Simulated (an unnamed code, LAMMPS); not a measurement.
# Gaps and forces of liquid Na2CO3 at 1140 K (192 atoms) up the ladder of functionals, part 3 of 4

What does exact exchange change in liquid Na2CO3 at 1140 K (192 atoms)?

unnamed code; Kohn-Sham DFT, PBE, PAW (set soft_2), plane waves.

The cell: 32 C, 96 O and 64 Na. The starting topology of bonds comes from the classical model. The Brillouin zone is sampled at Γ only, in a cell whose shortest periodic width is 14 Å.

So far. Step 5 (Functional r2SCAN (500 eV)): Forces differ from the reference by 220 meV/Å r.m.s., 11 % of their size; the pressure by -2.7 GPa and the gap by +0.52 eV. Step 6 (Functional LDA): Forces differ from the reference by 310 meV/Å r.m.s., 15 % of their size; the pressure by -4.8 GPa and the gap by -0.15 eV.

## Step 7: Functional HSE06, support functions

HSE06 mixes in a quarter of exact exchange at short range, which counters self-interaction, at a higher cost. Besides, the program derives a nominal cutoff of 464 eV for this run, against the reference's 420 and the basis becomes support functions.

This step: Kohn-Sham DFT, HSE06, PAW (set soft_2), localised support functions (medium) (unnamed code).

Contents of input.yaml:

```yaml
crystal:
  lattice:
    - [14.19262, 0.0, 0.0]
    - [0.0, 14.19262, 0.0]
    - [0.0, 0.0, 14.19262]
  atoms:
    [... the 192 atom lines of step 3 ...]
kpoints:
  mp_grid: { grid: [1, 1, 1] }
hamiltonian:
  xc: hse06
scf:
  occupations: { method: gaussian, width: 0.025 }
  eigensolver: { kind: { support_functions: { accuracy: medium } } }
  mixing: { beta: 0.4 }
  max_iter: 150
output:
  forces: true
  stress: true
  populations: true
  dos:
    method: { smearing: { sigma: 0.08 } }
    de: 0.1
    projected: { site_lists: { C: [C], Na: [Na], O: [O] } }
```

On the command line:

```
$ dft run input.yaml --threads 5 --pin off --max-ram 81920MiB --backend cuda --events-out ev --progress --plain --runs-dir out
```

Numbers of over 12 decimals in the logs are rounded to 6 here.

What it wrote:

```text
Warning: scf.eigensolver.kind.support_functions: disabling space-group detection — the functions' gradient is summed over unrotated k-points, so no spatial operation reduces the k-mesh or symmetrises the density; time reversal is kept, so that k and −k are solved as one point where they differ and the mesh holds both, and exact exchange and, on two spinor components, a DFT+U term hold to it where the run has them: [...]
Warning: basis.ecutwfc = 464 eV, auto-derived: no grid that the accuracy of the support functions lays serves the files at the lower one that their records recommend; a deck with other species or settings can derive another value
settings of this run that can trade accuracy for cost: scf.eigensolver.kind.support_functions [...]
[...]
GPU FFT provider: cuFFT
GPU libraries: cuBLAS 13.8.2, cuFFT 12.4.0, cuSOLVER 12.3.4
Crystal: 192 atoms, lattice volume = 2858.826 Å³
Basis set: ecut = 464 eV, 64973 PW (Γ), exchange–correlation on 240×240×240 points (8 copies of the dense FFT grid, shifted against one another)
Bands: 768, of which v1, the nominal top of the filled ones, is band 640 counted from 1 (639 counted from 0)
Symmetry: 1 space group operations
k-points: 1
[...]
GPU buffer pool allocated for 1728000 grid points (all kernels)
Eigensolver: Support functions (medium, 84×84×84 points, laid for a spacing of at most 0.183426 Å, radius 4.077946 Å, 2 species' potentials softened for the grid, 3 wholly corrected for its errors in the mean over positions, 3 with the egg-box correction, [...]
[...]
Frozen-core exchange: fock
SCF iter   1: F=—  HF=-157724.493908 eV  |F-HF|=—  |Δ(HF+E_count)|=         —  Δρ=1.01e-1  dr2=2.57e2  ethr=1.00e-1
[...]
SCF iter  16: F=—  HF=-157678.398047 eV  |F-HF|=—  |Δ(HF+E_count)|=   9.34e-4  Δρ=1.04e-5  dr2=5.21e-6  ethr=1.13e-9  κ⁻¹=1.2e-5(r=8)
SCF iter  17: F=-157678.399625 eV  HF=-157678.399626 eV  |F-HF|=1.09e-6  |Δ(HF+E_count)|=   1.58e-3  Δρ=1.07e-5  dr2=2.65e-6  ethr=4.07e-10
No other occupation of the levels around the gap (3.195 eV) was tried. Of the excitations found among 13 occupied and 13 unoccupied levels over 5.89 eV the one that comes closest to being self-consistent, from an occupied level near O atom 37 (100 % of it band 639) into an unoccupied one near O atom 31 (85 % of it band 640), [...]
SCF 1 converged in 17 iterations: F = -157678.414673 eV  dr2 = 2.65e-6
[...]
output.dos: on the support functions the solved levels are converged up to 6.173 eV from the Fermi level, so that the curves end at 5.639 eV, below the run's highest bands: a larger scf.n_extra_bands or scf.max_iter (beside forces or a stress its default or more) can extend them
SCF converged after 17 iterations
[...]
Free energy (F): -157678.414673 eV
Frozen-core exchange: fock
[...]
Internal energy: -157678.414673 eV  (E = F + TS)
E sigma→0 (E₀):  -157678.414673 eV
Fermi energy:    3.428660 eV
[...]
Σ components = -157678.414673   (vs F -157678.414673, Δ=0.00e0)
Long-range exchange: its coarse grid errs by some 3.7e-4 eV a cell, by an estimate without the compensation charges of PAW files and what lies past its reach
--- Forces (eV/Å), atoms counted from 1 ---
  atom   1  C     -3.42599916    -0.01818215     1.64650094
  atom   2  O      0.95535607     0.25619833    -1.26071936
  atom   3  O      0.02242597     0.46914839    -0.32098604
  atom   4  O      1.22259395    -0.91735466    -1.06676243
[...]
atom 192  Na     0.21599439    -0.42027210     0.38660407
  max |Σ_I F_I| component: 2.77e-3 eV/Å
--- Stress (GPa, compression-positive) ---
       -0.147953      -0.025001       0.230918
       -0.025003      -0.395458       0.544706
        0.230921       0.544706       0.617863
  P = ⅓ Tr σ = 0.0248 GPa (0.248 kbar)
--- Band table (eV) ---
[...]
guard bands above this table: 48 of the run's 768 bands (output.publish_guard_bands: true publishes all)
--- Löwdin populations: 192 sites ---
  site symbol       q [e]
     0      C      3.3196
     1      O      6.7522
     2      O      6.6722
[...]
191     Na      8.1897
  spilling = 0.006763 (of n_electrons = 1280.000000)
```

The job ended after 49 s (1 × NVIDIA H100 80GB HBM3 with 5 threads of AMD EPYC 7R13 (Zen 3), shared host; peak memory 3.4 GiB).

That memory is the host's; the program planned up to 17 GiB on the GPU.

The program notes that the band table was not solved further than the SCF left it and it switched symmetry off.

Keys that differ from the reference: hamiltonian.xc = "hse06", support_functions.accuracy = "medium", scf.max_iter = 150 and scf.mixing.beta = 0.4.

Forces differ from the reference by 422 meV/Å r.m.s., 20 % of their size; the pressure by -3.1 GPa and the gap by +1.6 eV. It took 49 s and 17 cycles; the reference's time can't be set against it, since the two runs asked for unlike analyses. The two runs also began from different starting densities, which bears on cycles and time. Against plane waves with the same functional the forces differ by 6.2 meV/Å r.m.s.

## Step 8: Functional PBE0

PBE0 mixes in a quarter of exact exchange at all ranges.

This step: Kohn-Sham DFT, PBE0, PAW (set soft_2), plane waves (unnamed code).

input.yaml, the sections that differ from step 7:

```yaml
hamiltonian:
  xc: pbe0
scf:
  occupations: { method: gaussian, width: 0.025 }
output:
  forces: true
  stress: true
  populations: true
  dos:
    method: { smearing: { sigma: 0.08 } }
    de: 0.1
    projected: { site_lists: { C: [C], Na: [Na], O: [O] } }
  eigenvalues: true
# crystal, kpoints: as in step 7
```

What it wrote:

```text
[...]
GPU FFT provider: cuFFT
GPU libraries: cuBLAS 13.8.2, cuFFT 12.4.0, cuSOLVER 12.3.4
Crystal: 192 atoms, lattice volume = 2858.826 Å³
Basis set: ecut = 420 eV, 55803 PW (Γ), exchange–correlation on 192×192×192 points (8 copies of the dense FFT grid, shifted against one another)
Bands: 832, of which v1, the nominal top of the filled ones, is band 640 counted from 1 (639 counted from 0)
Symmetry: 1 space group operations
[...]
k-points: 1
[...]
GPU buffer pool allocated for 884736 grid points (all kernels)
[...]
SCF iter   1: F=—  HF=-157687.875521 eV  |F-HF|=—  |Δ(HF+E_count)|=         —  Δρ=2.53e-3  dr2=3.71e-1  ethr=1.77e-3  ⟨swp⟩=14.0  Hψ=4734  notcnv=0  reapply=1
[...]
SCF iter   5: F=—  HF=-157687.892975 eV  |F-HF|=—  |Δ(HF+E_count)|=   3.15e-3  Δρ=1.47e-4  dr2=4.97e-4  ethr=3.05e-7  ⟨swp⟩=7.0  Hψ=1909  notcnv=0  defer=6
SCF iter   6: F=-157687.893573 eV  HF=-157687.893501 eV  |F-HF|=7.18e-5  |Δ(HF+E_count)|=   5.27e-4  Δρ=5.63e-5  dr2=6.15e-5  ethr=3.88e-8  ⟨swp⟩=5.0  Hψ=1775  notcnv=0  defer=6
SCF 1 stopped early in 6 iterations: F = -157687.893573 eV  dr2 = 6.15e-5
[...]
GPU FFT provider: cuFFT
GPU libraries: cuBLAS 13.8.2, cuFFT 12.4.0, cuSOLVER 12.3.4
[...]
GPU buffer pool allocated for 884736 grid points (all kernels)
[...]
Exchange kernel: α = 0.2500, full range, Wigner–Seitz truncation, v(0) = 6903.4792 eV·Å³, q-mesh 1×1×1, nearest image of the exchange supercell L = 14.19 Å, pair-density grid 72×72×72, without the augmentation charges, whose exchange is taken in its separable form (sized by the pseudopotential files, [...]
Frozen-core exchange: fock
SCF iter   1: F=—  HF=-157696.533911 eV  |F-HF|=—  |Δ(HF+E_count)|=         —  Δρ=8.74e-3  dr2=1.72e0  ethr=4.80e-8  ⟨swp⟩=20.0  Hψ=6010  notcnv=1  reapply=1
[...]
SCF iter   7: F=-157696.411688 eV  HF=-157696.411705 eV  |F-HF|=1.68e-5  |Δ(HF+E_count)|=   3.44e-4  Δρ=4.06e-5  dr2=5.95e-5  ethr=2.00e-9  ⟨swp⟩=7.0  Hψ=3532  notcnv=0
SCF 2 stopped early in 7 iterations: F = -157696.411688 eV  dr2 = 5.95e-5
[...]
hybrid outer 1: dexx = +5.639e-1 eV, tail = 7.06e-4 eV
GPU FFT provider: cuFFT
GPU libraries: cuBLAS 13.8.2, cuFFT 12.4.0, cuSOLVER 12.3.4
GPU buffer pool allocated for 884736 grid points (all kernels)
[...]
Frozen-core exchange: fock
SCF iter   1: F=—  HF=-157696.406657 eV  |F-HF|=—  |Δ(HF+E_count)|=         —  Δρ=7.06e-5  dr2=8.64e-5  ethr=2.76e-7  ⟨swp⟩=18.0  Hψ=3042  notcnv=0  reapply=1
[...]
SCF iter   6: F=—  HF=-157696.406649 eV  |F-HF|=—  |Δ(HF+E_count)|=   2.57e-8  Δρ=6.82e-7  dr2=1.39e-8  ethr=1.04e-11 (applied; sched 5.52e-12)  ⟨swp⟩=8.0  Hψ=1639  notcnv=0  defer=4
SCF iter   7: F=-157696.406649 eV  HF=-157696.406649 eV  |F-HF|=1.75e-10  |Δ(HF+E_count)|=   2.59e-9  Δρ=1.71e-7  dr2=4.02e-9  ethr=1.03e-11 (applied; sched 1.00e-12)  ⟨swp⟩=3.0  Hψ=1478  notcnv=0
SCF 3 converged in 7 iterations: F = -157696.406649 eV  dr2 = 4.02e-9
[...]
GPU FFT provider: cuFFT
GPU libraries: cuBLAS 13.8.2, cuFFT 12.4.0, cuSOLVER 12.3.4
GPU buffer pool allocated for 884736 grid points (all kernels)
[...]
Frozen-core exchange: fock
SCF iter   1: F=—  HF=-157696.406650 eV  |F-HF|=—  |Δ(HF+E_count)|=         —  Δρ=1.16e-6  dr2=1.05e-8  ethr=5.03e-11  ⟨swp⟩=20.0  Hψ=3448  notcnv=10  reapply=1
SCF iter   2: F=-157696.406650 eV  HF=-157696.406650 eV  |F-HF|=2.91e-10  |Δ(HF+E_count)|=   3.06e-9  Δρ=3.07e-7  dr2=1.31e-9  ethr=1.81e-11 (applied; sched 1.00e-12)  ⟨swp⟩=2.0  Hψ=1476  notcnv=0
SCF 4 converged in 2 iterations: F = -157696.406650 eV  dr2 = 1.31e-9
[...]
Free energy (F): -157696.406650 eV
Frozen-core exchange: fock
[...]
Internal energy: -157696.406650 eV  (E = F + TS)
E sigma→0 (E₀):  -157696.406650 eV
Fermi energy:    3.400668 eV
[...]
Σ components = -157696.406650   (vs F -157696.406650, Δ=-2.91e-11)
--- Forces (eV/Å), atoms counted from 1 ---
  atom   1  C     -3.42775938    -0.01699183     1.65065017
  atom   2  O      0.95011415     0.25898293    -1.25892434
  atom   3  O      0.02930819     0.47644121    -0.32210151
  atom   4  O      1.22459791    -0.92596814    -1.06775674
[...]
atom 192  Na     0.21772803    -0.42081769     0.38759767
  max |Σ_I F_I| component: 1.11e-4 eV/Å
--- Stress (GPa, compression-positive) ---
       -0.155166      -0.024744       0.230032
       -0.024744      -0.407068       0.543231
        0.230032       0.543231       0.605210
  P = ⅓ Tr σ = 0.0143 GPa (0.143 kbar)
--- Band table (eV) ---
[...]
--- Löwdin populations: 192 sites ---
  site symbol       q [e]
     0      C      3.3188
     1      O      6.7526
     2      O      6.6726
[...]
191     Na      8.1896
  spilling = 0.006751 (of n_electrons = 1280.000000)
```

The job ended after 2.4 min (1 × NVIDIA H100 80GB HBM3 with 5 threads; peak memory 10 GiB).

That memory is the host's; the program planned up to 10.9 GiB on the GPU.

Forces differ from the reference by 420 meV/Å r.m.s., 20 % of their size; the pressure by -3.1 GPa and the gap by +2.4 eV. It took 2.4 min and 22 cycles; the reference's time can't be set against it, since the two runs asked for unlike analyses.

## Step 9: Functional PBEsol

PBEsol restores the gradient expansion of exchange for slowly varying densities and usually gives shorter bonds in solids than PBE.

This step: Kohn-Sham DFT, PBEsol, PAW (set soft_2), plane waves (unnamed code).

input.yaml, as its differences from that of step 8:

```diff
@@ -10,3 +10,3 @@
 hamiltonian:
-  xc: pbe0
+  xc: pbesol
 scf:
```

What it wrote:

```text
[...]
GPU FFT provider: cuFFT
GPU libraries: cuBLAS 13.8.2, cuFFT 12.4.0, cuSOLVER 12.3.4
Crystal: 192 atoms, lattice volume = 2858.826 Å³
Basis set: ecut = 420 eV, 55803 PW (Γ), exchange–correlation on 192×192×192 points (8 copies of the dense FFT grid, shifted against one another)
Bands: 832, of which v1, the nominal top of the filled ones, is band 640 counted from 1 (639 counted from 0)
Symmetry: 1 space group operations
[...]
k-points: 1
[...]
GPU buffer pool allocated for 884736 grid points (all kernels)
[...]
SCF iter   1: F=—  HF=-156242.831140 eV  |F-HF|=—  |Δ(HF+E_count)|=         —  Δρ=7.83e-3  dr2=1.38e0  ethr=1.77e-3  ⟨swp⟩=6.0  Hψ=3399  notcnv=0  defer=27
[...]
SCF iter  10: F=—  HF=-156242.496148 eV  |F-HF|=—  |Δ(HF+E_count)|=   2.13e-6  Δρ=3.13e-6  dr2=2.87e-7  ethr=1.21e-10  ⟨swp⟩=3.0  Hψ=1345  notcnv=0  defer=187
SCF iter  11: F=-156242.496148 eV  HF=-156242.496148 eV  |F-HF|=3.96e-8  |Δ(HF+E_count)|=   3.17e-7  Δρ=1.17e-6  dr2=4.34e-8  ethr=7.81e-12  ⟨swp⟩=12.0  Hψ=4458  notcnv=0
SCF 1 converged in 11 iterations: F = -156242.496148 eV  dr2 = 4.34e-8
[...]
SCF converged after 11 iterations
Free energy (F): -156242.496148 eV
[...]
Internal energy: -156242.496148 eV  (E = F + TS)
E sigma→0 (E₀):  -156242.496148 eV
Fermi energy:    3.841302 eV
[...]
Σ components = -156242.496148   (vs F -156242.496148, Δ=0.00e0)
--- Forces (eV/Å), atoms counted from 1 ---
  atom   1  C     -3.33968060     0.11740131     1.58686620
  atom   2  O      0.34059244     0.36915773    -0.89974151
  atom   3  O      0.55432597     1.05593958    -0.38255983
  atom   4  O      1.34861701    -1.73096413    -1.21818235
[...]
atom 192  Na     0.19982591    -0.41742461     0.38693425
  max |Σ_I F_I| component: 1.33e-4 eV/Å
--- Stress (GPa, compression-positive) ---
        1.569207      -0.047300       0.044856
       -0.047300       0.998152       0.450952
        0.044856       0.450952       1.772778
  P = ⅓ Tr σ = 1.4467 GPa (14.467 kbar)
--- Band table (eV) ---
[...]
--- Löwdin populations: 192 sites ---
  site symbol       q [e]
     0      C      3.3874
     1      O      6.7134
     2      O      6.6361
[...]
191     Na      8.2118
  spilling = 0.006810 (of n_electrons = 1280.000000)
```

Elapsed: 4 s, on 1 × NVIDIA H100 80GB HBM3 with 5 threads; peak memory 1.4 GiB; 5.8 s of CPU time.

That memory is the host's; the program planned up to 7.8 GiB on the GPU.

Forces differ from the reference by 114 meV/Å r.m.s., 5.5 % of their size; the pressure by -1.7 GPa and the gap by +0.022 eV.

## Step 10: Functional B3LYP

B3LYP mixes in a fifth of exact exchange at all ranges, with LYP correlation.

This step: Kohn-Sham DFT, B3LYP, PAW (set soft_2), plane waves (unnamed code).

input.yaml, as its differences from that of step 9:

```diff
@@ -10,3 +10,3 @@
 hamiltonian:
-  xc: pbesol
+  xc: b3lyp
 scf:
```

What it wrote:

```text
[...]
GPU FFT provider: cuFFT
GPU libraries: cuBLAS 13.8.2, cuFFT 12.4.0, cuSOLVER 12.3.4
Crystal: 192 atoms, lattice volume = 2858.826 Å³
Basis set: ecut = 420 eV, 55803 PW (Γ), exchange–correlation on 192×192×192 points (8 copies of the dense FFT grid, shifted against one another)
Bands: 832, of which v1, the nominal top of the filled ones, is band 640 counted from 1 (639 counted from 0)
Symmetry: 1 space group operations
[...]
k-points: 1
[...]
GPU buffer pool allocated for 884736 grid points (all kernels)
[...]
SCF iter   1: F=—  HF=-158100.949171 eV  |F-HF|=—  |Δ(HF+E_count)|=         —  Δρ=9.92e-3  dr2=1.87e0  ethr=1.77e-3  ⟨swp⟩=16.0  Hψ=4714  notcnv=0  reapply=1
[...]
SCF iter   5: F=—  HF=-158100.412060 eV  |F-HF|=—  |Δ(HF+E_count)|=   4.97e-3  Δρ=1.60e-4  dr2=4.37e-4  ethr=2.10e-6  ⟨swp⟩=6.0  Hψ=1786  notcnv=0  defer=4
SCF iter   6: F=-158100.412287 eV  HF=-158100.412324 eV  |F-HF|=3.69e-5  |Δ(HF+E_count)|=   2.64e-4  Δρ=7.90e-5  dr2=1.34e-4  ethr=3.42e-8  ⟨swp⟩=5.0  Hψ=1873  notcnv=0  defer=4
SCF 1 stopped early in 6 iterations: F = -158100.412287 eV  dr2 = 1.34e-4
[...]
GPU FFT provider: cuFFT
GPU libraries: cuBLAS 13.8.2, cuFFT 12.4.0, cuSOLVER 12.3.4
[...]
GPU buffer pool allocated for 884736 grid points (all kernels)
[...]
Frozen-core exchange: fock
SCF iter   1: F=—  HF=-158144.557032 eV  |F-HF|=—  |Δ(HF+E_count)|=         —  Δρ=7.16e-3  dr2=1.17e0  ethr=1.05e-7  ⟨swp⟩=20.0  Hψ=5756  notcnv=1  reapply=1
[...]
SCF iter   6: F=—  HF=-158144.398874 eV  |F-HF|=—  |Δ(HF+E_count)|=   5.63e-3  Δρ=2.66e-4  dr2=1.87e-3  ethr=9.00e-8  ⟨swp⟩=6.0  Hψ=2036  notcnv=0  defer=1
SCF iter   7: F=-158144.398325 eV  HF=-158144.398345 eV  |F-HF|=1.95e-5  |Δ(HF+E_count)|=   5.29e-4  Δρ=4.49e-5  dr2=4.18e-5  ethr=9.00e-8  ⟨swp⟩=4.0  Hψ=1840  notcnv=0
SCF 2 stopped early in 7 iterations: F = -158144.398325 eV  dr2 = 4.18e-5
[...]
hybrid outer 1: dexx = +2.788e-1 eV, tail = 3.14e-4 eV
GPU FFT provider: cuFFT
GPU libraries: cuBLAS 13.8.2, cuFFT 12.4.0, cuSOLVER 12.3.4
GPU buffer pool allocated for 884736 grid points (all kernels)
[...]
Frozen-core exchange: fock
SCF iter   1: F=—  HF=-158144.396216 eV  |F-HF|=—  |Δ(HF+E_count)|=         —  Δρ=5.61e-5  dr2=5.33e-5  ethr=1.23e-7  ⟨swp⟩=20.0  Hψ=3265  notcnv=0  reapply=1
[...]
SCF iter   5: F=—  HF=-158144.396203 eV  |F-HF|=—  |Δ(HF+E_count)|=   6.13e-8  Δρ=1.12e-6  dr2=1.70e-8  ethr=1.86e-11  ⟨swp⟩=5.0  Hψ=1683  notcnv=0  defer=2
SCF iter   6: F=-158144.396204 eV  HF=-158144.396204 eV  |F-HF|=8.12e-9  |Δ(HF+E_count)|=   1.06e-7  Δρ=9.55e-7  dr2=1.16e-8  ethr=1.01e-11 (applied; sched 1.00e-12)  ⟨swp⟩=10.0  Hψ=1605  notcnv=0
SCF 3 converged in 6 iterations: F = -158144.396204 eV  dr2 = 1.16e-8
[...]
Free energy (F): -158144.396204 eV
Frozen-core exchange: fock
[...]
Internal energy: -158144.396204 eV  (E = F + TS)
E sigma→0 (E₀):  -158144.396204 eV
Fermi energy:    3.467984 eV
[...]
Σ components = -158144.396204   (vs F -158144.396204, Δ=0.00e0)
--- Forces (eV/Å), atoms counted from 1 ---
  atom   1  C     -3.34656492    -0.04912238     1.58045827
  atom   2  O      0.66884340     0.31064992    -1.12267952
  atom   3  O      0.16963261     0.64318702    -0.35354074
  atom   4  O      1.26525753    -1.14858034    -1.12807762
[...]
atom 192  Na     0.20054428    -0.44729277     0.37186773
  max |Σ_I F_I| component: 2.76e-4 eV/Å
--- Stress (GPa, compression-positive) ---
        0.932065      -0.062628       0.148225
       -0.062629       0.545891       0.522242
        0.148226       0.522242       1.480594
  P = ⅓ Tr σ = 0.9862 GPa (9.862 kbar)
--- Band table (eV) ---
[...]
--- Löwdin populations: 192 sites ---
  site symbol       q [e]
     0      C      3.3135
     1      O      6.7505
     2      O      6.6713
[...]
191     Na      8.1958
  spilling = 0.006749 (of n_electrons = 1280.000000)
```

It took 2.4 min on 1 × NVIDIA H100 80GB HBM3 with 5 threads; peak memory 10 GiB; 9.3 min of CPU time.

That memory is the host's; the program planned up to 10.9 GiB on the GPU.

Forces differ from the reference by 314 meV/Å r.m.s., 15 % of their size; the pressure by -2.1 GPa and the gap by +1.9 eV. It took 2.4 min and 19 cycles; the reference's time can't be set against it, since the two runs asked for unlike analyses.

## Step 11: What each setting buys

Differences are against the plane-wave reference (Kohn-Sham DFT, PBE, PAW (set soft_2), plane waves), whose r.m.s. force component is 2.09 eV/Å. Times are for 1 × NVIDIA H100 80GB HBM3 with 5 threads of AMD EPYC 7R13 (Zen 3), shared host. The reference's time includes grids, which some other runs skip.

| run | Δ force, r.m.s. (meV/Å) | share of r.m.s. force (%) | Δ pressure (GPa) | Δ gap (eV) | cycles | time | host memory (GiB) | planned on the GPU (GiB) |
| --- | --- | --- | --- | --- | --- | --- | --- | --- |
| reference | - | - | - | - | 11 | 4.4 s | 1.4 | 7.8 |
| functional HSE06 | 418 | 20.0 | -3.08 | 1.60 | 21 | 2.4 min | 10 | 11 |
| functional r2SCAN (500 eV) | 220 | 10.5 | -2.68 | 0.519 | 11 | 5.8 s | 1.7 | 9.4 |
| functional LDA | 310 | 14.8 | -4.76 | -0.150 | 11 | 3.6 s | 1.4 | 7.8 |
| functional HSE06, support functions | 422 | 20.2 | -3.10 | 1.60 | 17 | 49 s | 3.4 | 17 |
| functional PBE0 | 420 | 20.1 | -3.11 | 2.37 | 22 | 2.4 min | 10 | 11 |
| functional PBEsol | 114 | 5.47 | -1.68 | 0.0223 | 11 | 4 s | 1.4 | 7.8 |
| functional B3LYP | 314 | 15.0 | -2.14 | 1.90 | 19 | 2.4 min | 10 | 11 |

(Continued in part 4 of 4.)

[Logs are printed without paths, hosts, clocks, repeated set-up lines and the standing remarks that a program may print on its own settings, such as how far it seeks lower states.]

[Hosts, paths, dates, database ids (printed as entryN), source tags and the programs' standing remarks are cut or masked in the printed files.]
